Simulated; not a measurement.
# Amorphous C: valence band and core levels, part 3 of 6

How wide do site differences make the core lines of amorphous C?

DFT, PBEsol, plane-wave PAW, default files, scalar-relativistic.

So far. Step 3 (Dynamics at 1925 K): Beyond half the shortest lattice vector, 3.3 Å, g(r) counts periodic images.

## Step 4: Dynamics at 300 K

A short run with the thermostat set to 300 K, starting from rest and too brief to equilibrate, lets it settle further; the cutoff and mesh are cut down, since only a plausible structure is wanted.

Input file input.yaml:

```yaml
crystal:
  lattice:
    - [6.5121219206, 0.0, 0.0]
    - [0.0, 6.5121219206, 0.0]
    - [0.0, 0.0, 6.5121219206]
  atoms:
    - { symbol: C, position: [0.2704197997, 0.265184132, 0.8999669652] }
    - { symbol: C, position: [0.162020808, 0.5897690164, 0.7342762274] }
    - { symbol: C, position: [0.0907565636, -0.051465147, 0.1786338472] }
    - { symbol: C, position: [0.3841046713, 0.2020710325, 0.0928907549] }
    - { symbol: C, position: [0.2937478422, 0.5519999543, 0.5568540456] }
    - { symbol: C, position: [0.6373941452, 0.9545619903, 0.7424166108] }
    - { symbol: C, position: [0.4252157493, -0.1136841184, 0.3747926323] }
    - { symbol: C, position: [0.3193137439, 0.7622602827, 0.4952467085] }
    - { symbol: C, position: [0.7353539534, -0.0856202355, 0.1307902062] }
    - { symbol: C, position: [0.2266340722, 0.8145120029, 0.7284503398] }
    - { symbol: C, position: [0.5540129618, 0.437418165, 0.3594564065] }
    - { symbol: C, position: [0.5004286029, 0.594606777, 0.8876014698] }
    - { symbol: C, position: [0.9889146997, 0.4557260733, 0.6590395476] }
    - { symbol: C, position: [0.3552272125, 0.3063407543, 0.2943795725] }
    - { symbol: C, position: [0.4721184107, 0.8186809018, 0.7961090301] }
    - { symbol: C, position: [0.0369664088, 0.1717920703, 0.8474273432] }
    - { symbol: C, position: [0.0593421526, -0.0390174005, 0.7654916821] }
    - { symbol: C, position: [-0.040050779, 0.4245896281, 0.4453695151] }
    - { symbol: C, position: [0.6109247205, 0.8127364942, 0.2916584246] }
    - { symbol: C, position: [-0.2080726606, 0.2406458284, 0.173842031] }
    - { symbol: C, position: [0.7726462266, 0.3757933333, 0.3251046173] }
    - { symbol: C, position: [0.6483775869, 0.1808049548, 0.8044846001] }
    - { symbol: C, position: [0.907649956, 0.0489335068, 0.1931317762] }
    - { symbol: C, position: [0.6969472241, 0.5765249845, -0.0008589336] }
    - { symbol: C, position: [0.8453773982, 0.8742634495, 0.7605581768] }
    - { symbol: C, position: [0.6057993937, 0.1617162576, 0.0624257529] }
    - { symbol: C, position: [0.8664822343, 0.3027739701, 0.79744874] }
    - { symbol: C, position: [0.181455013, 0.586716622, 0.1146728874] }
    - { symbol: C, position: [0.4254822946, 0.3826428676, 0.5817240267] }
    - { symbol: C, position: [0.6312217917, 0.6018281403, 0.2491714181] }
    - { symbol: C, position: [0.4461052644, 0.2804637289, 0.7581438468] }
    - { symbol: C, position: [0.2783209524, 0.5139077639, 0.9343084473] }
    - { symbol: C, position: [0.8348601775, 0.7446852222, 0.956968334] }
    - { symbol: C, position: [0.1909191044, 0.4728308163, 0.3346664841] }
    - { symbol: C, position: [0.3079422313, 0.0190619005, 0.2431868442] }
    - { symbol: C, position: [0.0450017447, 0.7672571768, 0.0928289393] }
kpoints:
  mp_grid: { grid: [1, 1, 1] }
scf:
  occupations: { method: fermi_dirac, width: 0.1 }
  n_extra_bands: 24
hamiltonian:
  xc: pbesol
  pseudopotentials: { kind: paw }
output:
  forces: true
basis:
  ecutwfc: 320
md:
  timestep: 1.5
  n_steps: 80
  ensemble: nvt_langevin
  temperature: 300
  seed: 1
```

Run with:

```
> dft run input.yaml --threads 8 --pin off --max-ram 40960MiB --backend cuda --events-out ev --progress --plain --runs-dir out
```

Numbers of over 12 decimals in the logs are rounded to 6 here.

Output:

```text
[...]
Crystal: 36 atoms, lattice volume = 276.164 Å³
Basis set: ecut = 320 eV, 3695 PW (Γ), exchange–correlation on 80×80×80 points (8 copies of the dense FFT grid, shifted against one another)
Bands: 96, of which v1, the nominal top of the filled ones, is band 72 counted from 1 (71 counted from 0)
Symmetry: 1 space group operations
k-points: 1
[...]
SCF iter   1: F=—  HF=-8842.986866 eV  |F-HF|=—  |Δ(HF+E_count)|=         —  Δρ=2.05e-2  dr2=1.15e0  ethr=1.77e-3  ⟨swp⟩=7.0  Hψ=457  notcnv=0  defer=8
[...]
SCF iter   2: F=—  HF=-8842.742685 eV  |F-HF|=—  |Δ(HF+E_count)|=   2.44e-1  Δρ=9.60e-3  dr2=1.94e-1  ethr=7.95e-4  ⟨swp⟩=3.0  Hψ=176  notcnv=0  defer=11
[...]
SCF iter  11: F=-8842.689221 eV  HF=-8842.689221 eV  |F-HF|=2.01e-9  |Δ(HF+E_count)|=   7.82e-8  Δρ=2.39e-6  dr2=2.51e-8  ethr=2.50e-11  ⟨swp⟩=4.0  Hψ=300  notcnv=0
SCF 1 converged in 11 iterations: F = -8842.689221 eV  dr2 = 2.51e-8
[...]
md step     0: t =     0.00 fs  T =     0.0 K  F+E_penalty+E_count = -8842.68922111 eV  E_kin = 0.000000 eV  (11 SCF iters)
[...]
SCF 2 converged in 8 iterations: F = -8843.169865 eV  dr2 = 7.35e-9
md step     1: t =     1.50 fs  T =   110.7 K  F+E_penalty+E_count = -8843.16986496 eV  E_kin = 0.515015 eV  (8 SCF iters)
[...]
SCF 3 converged in 9 iterations: F = -8844.394533 eV  dr2 = 1.39e-8
md step     2: t =     3.00 fs  T =   367.9 K  F+E_penalty+E_count = -8844.39453280 eV  E_kin = 1.711944 eV  (9 SCF iters)
[... from here on, the SCF cycles and remarks between the steps are left out ...]
md step     3: t =     4.50 fs  T =   665.5 K  F+E_penalty+E_count = -8845.88780161 eV  E_kin = 3.096909 eV  (9 SCF iters)
md step     5: t =     7.50 fs  T =  1061.3 K  F+E_penalty+E_count = -8848.04824256 eV  E_kin = 4.938533 eV  (7 SCF iters)
md step     7: t =    10.50 fs  T =  1065.1 K  F+E_penalty+E_count = -8848.30833135 eV  E_kin = 4.956503 eV  (7 SCF iters)
md step     9: t =    13.50 fs  T =   908.8 K  F+E_penalty+E_count = -8847.85607587 eV  E_kin = 4.229009 eV  (7 SCF iters)
md step    11: t =    16.50 fs  T =   902.4 K  F+E_penalty+E_count = -8847.89039539 eV  E_kin = 4.199340 eV  (7 SCF iters)
md step    13: t =    19.50 fs  T =   846.4 K  F+E_penalty+E_count = -8847.97517610 eV  E_kin = 3.938806 eV  (7 SCF iters)
md step    15: t =    22.50 fs  T =   832.3 K  F+E_penalty+E_count = -8848.24783871 eV  E_kin = 3.872920 eV  (7 SCF iters)
md step    17: t =    25.50 fs  T =   844.4 K  F+E_penalty+E_count = -8848.45495935 eV  E_kin = 3.929338 eV  (6 SCF iters)
md step    19: t =    28.50 fs  T =   804.7 K  F+E_penalty+E_count = -8848.44453939 eV  E_kin = 3.744756 eV  (7 SCF iters)
md step    21: t =    31.50 fs  T =   785.0 K  F+E_penalty+E_count = -8848.52258069 eV  E_kin = 3.652807 eV  (6 SCF iters)
md step    23: t =    34.50 fs  T =   755.8 K  F+E_penalty+E_count = -8848.50943552 eV  E_kin = 3.516921 eV  (7 SCF iters)
md step    25: t =    37.50 fs  T =   701.1 K  F+E_penalty+E_count = -8848.32482579 eV  E_kin = 3.262317 eV  (6 SCF iters)
md step    27: t =    40.50 fs  T =   652.5 K  F+E_penalty+E_count = -8848.21145301 eV  E_kin = 3.036334 eV  (7 SCF iters)
md step    29: t =    43.50 fs  T =   723.7 K  F+E_penalty+E_count = -8848.62992939 eV  E_kin = 3.367797 eV  (7 SCF iters)
md step    30: t =    45.00 fs  T =   730.7 K  F+E_penalty+E_count = -8848.78448240 eV  E_kin = 3.400087 eV  (10 SCF iters)
md step    31: t =    46.50 fs  T =   729.2 K  F+E_penalty+E_count = -8848.82913524 eV  E_kin = 3.393338 eV  (6 SCF iters)
md step    32: t =    48.00 fs  T =   696.2 K  F+E_penalty+E_count = -8848.79472949 eV  E_kin = 3.239522 eV  (7 SCF iters)
md step    33: t =    49.50 fs  T =   668.2 K  F+E_penalty+E_count = -8848.72941038 eV  E_kin = 3.109293 eV  (7 SCF iters)
md step    34: t =    51.00 fs  T =   643.6 K  F+E_penalty+E_count = -8848.64344895 eV  E_kin = 2.994966 eV  (7 SCF iters)
md step    35: t =    52.50 fs  T =   614.4 K  F+E_penalty+E_count = -8848.51013421 eV  E_kin = 2.858933 eV  (6 SCF iters)
md step    36: t =    54.00 fs  T =   583.3 K  F+E_penalty+E_count = -8848.35138927 eV  E_kin = 2.714221 eV  (6 SCF iters)
md step    37: t =    55.50 fs  T =   582.0 K  F+E_penalty+E_count = -8848.23592840 eV  E_kin = 2.708137 eV  (7 SCF iters)
md step    38: t =    57.00 fs  T =   579.9 K  F+E_penalty+E_count = -8848.22183236 eV  E_kin = 2.698307 eV  (7 SCF iters)
md step    39: t =    58.50 fs  T =   587.9 K  F+E_penalty+E_count = -8848.34614828 eV  E_kin = 2.735865 eV  (6 SCF iters)
md step    40: t =    60.00 fs  T =   619.3 K  F+E_penalty+E_count = -8848.57243253 eV  E_kin = 2.882035 eV  (9 SCF iters)
md step    41: t =    61.50 fs  T =   676.9 K  F+E_penalty+E_count = -8848.80236479 eV  E_kin = 3.149630 eV  (7 SCF iters)
md step    42: t =    63.00 fs  T =   705.7 K  F+E_penalty+E_count = -8848.96637931 eV  E_kin = 3.283847 eV  (7 SCF iters)
md step    43: t =    64.50 fs  T =   730.5 K  F+E_penalty+E_count = -8849.05830180 eV  E_kin = 3.399506 eV  (7 SCF iters)
md step    44: t =    66.00 fs  T =   720.6 K  F+E_penalty+E_count = -8849.10737479 eV  E_kin = 3.353161 eV  (7 SCF iters)
md step    45: t =    67.50 fs  T =   717.5 K  F+E_penalty+E_count = -8849.12766941 eV  E_kin = 3.338598 eV  (7 SCF iters)
md step    46: t =    69.00 fs  T =   710.6 K  F+E_penalty+E_count = -8849.10890978 eV  E_kin = 3.306551 eV  (6 SCF iters)
md step    47: t =    70.50 fs  T =   666.4 K  F+E_penalty+E_count = -8849.01977474 eV  E_kin = 3.100849 eV  (6 SCF iters)
md step    48: t =    72.00 fs  T =   642.0 K  F+E_penalty+E_count = -8848.88587653 eV  E_kin = 2.987326 eV  (7 SCF iters)
md step    49: t =    73.50 fs  T =   591.7 K  F+E_penalty+E_count = -8848.75049787 eV  E_kin = 2.753464 eV  (6 SCF iters)
md step    50: t =    75.00 fs  T =   557.6 K  F+E_penalty+E_count = -8848.66240862 eV  E_kin = 2.594736 eV  (9 SCF iters)
md step    51: t =    76.50 fs  T =   530.8 K  F+E_penalty+E_count = -8848.66587731 eV  E_kin = 2.470024 eV  (6 SCF iters)
md step    52: t =    78.00 fs  T =   533.7 K  F+E_penalty+E_count = -8848.76070185 eV  E_kin = 2.483604 eV  (7 SCF iters)
md step    53: t =    79.50 fs  T =   531.0 K  F+E_penalty+E_count = -8848.91709138 eV  E_kin = 2.470950 eV  (7 SCF iters)
md step    54: t =    81.00 fs  T =   545.7 K  F+E_penalty+E_count = -8849.07772377 eV  E_kin = 2.539261 eV  (7 SCF iters)
[...]
SCF iter   1: F=—  HF=-8849.199318 eV  |F-HF|=—  |Δ(HF+E_count)|=         —  Δρ=8.19e-4  dr2=1.56e-3  ethr=7.93e-6  ⟨swp⟩=3.0  Hψ=219  notcnv=0  defer=14
[...]
SCF iter   7: F=-8849.198182 eV  HF=-8849.198182 eV  |F-HF|=1.11e-8  |Δ(HF+E_count)|=   1.27e-8  Δρ=2.36e-6  dr2=2.46e-8  ethr=2.50e-11  ⟨swp⟩=4.0  Hψ=287  notcnv=0
SCF 56 converged in 7 iterations: F = -8849.198182 eV  dr2 = 2.46e-8
md step    55: t =    82.50 fs  T =   584.0 K  F+E_penalty+E_count = -8849.19818173 eV  E_kin = 2.717588 eV  (7 SCF iters)
[...]
SCF iter   1: F=—  HF=-8849.276296 eV  |F-HF|=—  |Δ(HF+E_count)|=         —  Δρ=7.34e-4  dr2=1.23e-3  ethr=1.09e-5  ⟨swp⟩=4.0  Hψ=256  notcnv=0  defer=14
[...]
```

It took 11 s on 1 × NVIDIA GB200 with 8 threads of Arm Neoverse V2, shared host; peak memory 1 GiB; 20 s of CPU time.

The trajectory, sampled:

```
time (fs)  T (K)  potential (meV/atom)
      0.0      0                   0.0
      9.0   1094                -158.1
     15.0    899                -143.2
     24.0    843                -158.1
     33.0    773                -162.5
     39.0    657                -153.3
     48.0    696                -169.6
     57.0    580                -153.7
     63.0    706                -174.4
     72.0    642                -172.1
     81.0    546                -177.5
     87.0    587                -182.5
     96.0    559                -183.7
    105.0    512                -181.2
    111.0    511                -181.9
    120.0    547                -191.7
```

Mean square displacement at the end: C 0.050 Å².

Positions (Å) and forces (eV/Å) at 120.0 fs:

```xyz
36
Lattice="6.512 0.000 0.000 0.000 6.512 0.000 0.000 0.000 6.512" Properties=species:S:1:pos:R:3:forces:R:3 pbc="T T T"
C     1.849    1.624    5.852   -1.066    2.165   -1.785
C     0.918    3.704    4.754    0.771    0.843    2.078
C     0.482   -0.389    1.614   -1.148    1.425   -0.650
C     2.535    1.087    0.528   -0.272   -0.933    3.298
C     1.867    3.601    3.545   -0.245   -1.632    0.069
C     4.195    6.085    4.862    0.704   -1.112   -0.540
C     2.751   -0.701    2.519    0.714   -0.445   -0.904
C     2.191    5.050    3.567    0.164   -0.922    1.288
C     4.697   -0.512    0.843   -0.898    0.792    2.357
C     1.315    5.325    4.749   -0.320    0.449    0.117
C     3.507    2.539    2.395    0.228   -0.052    1.210
C     3.016    3.997    5.926    2.140    1.739    0.518
C     6.161    2.962    4.338    0.537   -0.355    0.737
C     2.160    1.855    1.907    1.836   -1.972   -1.161
C     2.915    5.228    5.033   -0.262   -0.867    0.444
C     0.348    1.091    5.321    2.098   -1.098    0.825
C     0.246   -0.237    5.024   -0.011   -1.033   -0.693
C    -0.325    2.766    2.931   -0.062   -0.554    0.321
C     3.865    5.255    1.962    1.692   -1.257   -2.770
C    -1.239    1.542    0.927   -2.447    2.083    0.097
C     5.054    2.507    2.043    0.356   -0.185    0.040
C     4.309    1.007    5.211   -2.673    1.173    0.907
C     5.794    0.341    1.405    1.841   -2.000    0.272
C     4.224    3.896    0.147   -2.468   -0.029    0.415
C     5.463    5.486    5.085   -0.877    0.624    0.746
C     4.053    0.762    0.277   -0.765    2.007    0.062
C     5.623    1.831    5.339    0.552    2.046   -0.980
C     0.991    3.766    0.959    1.514   -0.728   -0.872
C     2.952    2.600    3.786    0.086    2.000   -2.033
C     4.069    3.708    1.626   -0.107    1.293    0.975
C     2.967    1.793    4.823    1.480   -2.357    0.814
C     1.672    3.274    6.168   -1.380   -1.003   -1.609
C     5.348    4.950    6.502    0.418   -1.457   -0.289
C     1.199    2.990    2.298   -1.433    0.765   -1.299
C     1.926    0.308    1.831   -0.958    0.402   -1.356
C     0.173    4.868    0.917    0.262    0.185   -0.651
```

The pair distribution g(r), C–C has structure finer than the step of the table below, so its rows give means over 0.2 Å, whole bins alone (the curve runs from 0.0285 to 4.53 Å). Peaks (Å: height): 1.51: 3.59, 2.59: 1.97, 3.96: 1.28.

From the last frames. Pair distribution g(r), C–C against r; means over each step:

```csv
r (Å),"pair distribution g(r), C–C"
1.0,0
1.2,0.0533
1.4,1.86
1.6,2.57
1.8,0.119
2.0,0.0563
2.2,0.321
2.4,1.18
2.6,1.80
2.8,1.05
3.0,0.712
3.2,0.834
3.4,1.14
3.6,1.07
3.8,1.09
4.0,1.06
4.2,0.853
4.4,1.01
```

Beyond half the shortest lattice vector, 3.3 Å, g(r) counts periodic images.

Numbers from this step:

- free energy: -8849.5915 eV
- energy at zero smearing: -8849.5865 eV
- smearing term TS: 0.009840 eV
- Fermi energy: 8.857 eV
- gap by band count: 1.139 eV

(Part 3 of 6 ends here.)

[Logs are printed without paths, hosts, clocks, repeated set-up lines and the standing remarks that a program may print on its own settings, such as how far it seeks lower states.]

[Hosts, paths, dates, database ids (printed as entryN), source tags and the programs' standing remarks are cut or masked in the printed files.]

[Maps of the electrostatic potential energy from the program leave out the sawtooth potential of an applied field or a dipole correction, so their vacuum need not be flat; work functions include it.]
